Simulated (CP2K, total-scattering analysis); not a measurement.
## Isotope substitution on H in formamide

Two samples of formamide (16 formamide; N 16.7, C 16.7, O 16.7, H 50.0 atom %; 320 K, fixed volume; ρ₀ = 0.0906 Å⁻³) differ only in the isotope of H: D (b = 6.6681 fm) and H (b = -3.7395 fm). Other lengths: N 9.36, C 6.6472, O 5.8037 fm. The data are simulated by ab initio molecular dynamics with CP2K (revPBE-D3(BJ), Gaussian and plane waves, DZVP-MOLOPT-SR basis, GTH potentials, 400 Ry, CSVR thermostat, no spin, fixed volume, H with the mass of D). The average runs over 0.47 ps of 96 atoms, so shells between rare elements are rough. Mean temperature 323 K, largest m.s.d. 0.97 Å², energy drift -3 meV an atom (last third less first, no steady trend); the first quarter of the run is discarded. Start: last frame of a classical run of this cell at the same density and temperature. So short a stretch relaxes bonds and nearest shells but still remembers its start. It is a liquid as far as so short a run tells. The partials come from the cell's reciprocal vectors below 4 Å⁻¹ and from g(r) above; absorption, incoherent and inelastic scattering are left out. F(Q) = Σ ci cj bi bj (Sij − 1), in barn per steradian and atom:

```csv
Q (Å⁻¹),2H,1H,difference
0.9,-0.335,-0.323,-0.011
1.2,-0.169,-0.248,0.079
1.5,0.157,-0.117,0.273
1.8,0.392,0.138,0.253
2.1,0.239,0.030,0.209
2.4,0.085,-0.023,0.108
2.7,-0.055,-0.075,0.020
3.0,-0.093,-0.076,-0.017
3.3,-0.110,-0.087,-0.024
3.6,-0.056,-0.026,-0.030
3.9,-0.051,0.014,-0.065
4.2,-0.091,0.001,-0.092
4.5,-0.132,0.007,-0.139
4.8,-0.150,0.044,-0.194
5.1,-0.126,0.088,-0.214
5.4,-0.070,0.105,-0.175
5.7,-0.016,0.089,-0.105
6.0,0.022,0.052,-0.030
6.3,0.062,0.016,0.045
6.6,0.101,-0.013,0.114
6.9,0.115,-0.041,0.156
7.2,0.095,-0.062,0.157
7.5,0.061,-0.066,0.127
7.8,0.028,-0.057,0.085
8.1,0.002,-0.046,0.048
8.4,-0.013,-0.033,0.021
8.7,-0.013,-0.013,0.000
9.0,-0.012,0.008,-0.019
9.3,-0.017,0.014,-0.032
9.6,-0.024,0.005,-0.030
9.9,-0.024,-0.001,-0.023
10.2,-0.020,0.007,-0.027
10.5,-0.019,0.027,-0.047
10.8,-0.023,0.047,-0.070
```

The first difference in real space, ΔG(r), in barn (from the pair functions, so without the broadening of a finite Q range):

| r (Å) | first difference G(r) |
| --- | --- |
| 0.50 | -0.453 |
| 0.58 | -0.453 |
| 0.66 | -0.453 |
| 0.74 | -0.453 |
| 0.82 | -0.453 |
| 0.90 | -0.453 |
| 0.98 | 2.508 |
| 1.06 | 3.869 |
| 1.14 | 0.547 |
| 1.22 | -0.437 |
| 1.30 | -0.453 |
| 1.38 | -0.453 |
| 1.46 | -0.453 |
| 1.54 | -0.447 |
| 1.62 | -0.407 |
| 1.70 | -0.255 |
| 1.78 | -0.200 |
| 1.86 | -0.264 |
| 1.94 | -0.162 |
| 2.02 | 0.937 |
| 2.10 | 0.670 |
| 2.18 | -0.198 |
| 2.26 | -0.258 |
| 2.34 | -0.235 |
| 2.42 | -0.216 |
| 2.50 | -0.118 |
| 2.58 | -0.062 |
| 2.66 | -0.081 |
| 2.74 | -0.120 |
| 2.82 | -0.132 |
| 2.90 | -0.080 |
| 2.98 | -0.005 |
| 3.06 | -0.037 |
| 3.14 | 0.035 |
| 3.22 | 0.071 |
| 3.30 | -0.013 |
| 3.38 | -0.020 |
| 3.46 | 0.009 |
| 3.54 | 0.010 |
| 3.62 | 0.002 |

**Question.** Which pairs survive in the difference, and what is the first shell of H?

Pairs without H cancel. ΔG(r) = Σ W [g(r) − 1] with W = 2 c(H) c(j) b(j) Δb, and c(H)² (b₁² − b₂²) for H–H: H–N 0.1624, H–C 0.1153, H–O 0.1007, H–H 0.0762 barn. At small r, ΔG → −ΣW = -0.455; in this finite cell the H–H term carries (N − 1)/N with N = 48 atoms of H, which gives -0.453.

The first feature holds N–H (1.02 Å, 0.7 neighbours by the coordinates) and C–H (1.10 Å, 0.3 neighbours by the coordinates) together, so its area gives only their weighted sum.

Shells of H from the coordinates: N–H at 1.02 Å, 0.7 neighbours to 1.32 Å; C–H at 1.10 Å, 0.3 neighbours to 1.40 Å; H–H at 1.75 Å, 0.7 neighbours to 2.02 Å; O–H at 2.05 Å, 0.8 neighbours to 2.30 Å, a soft count (first peaks with a usable minimum only). Counts average over all H, whatever molecule they sit on, and second peaks of a pair (H two bonds away, hydrogen bonds) add features between 1.5 and 2.5 Å that aren't listed. The structure is taken to be the same for both isotopes, which holds least well for H and D.

Cost of the run (CP2K, dynamics, revPBE-D3(BJ), H3CNO, 96 atoms, basis DZVP): 1.9 h of wall time on 4 MPI ranks of Arm Neoverse V2, shared host.

[Logs are printed without paths, hosts, clocks, repeated set-up lines and the standing remarks that a program may print on its own settings, such as how far it seeks lower states.]
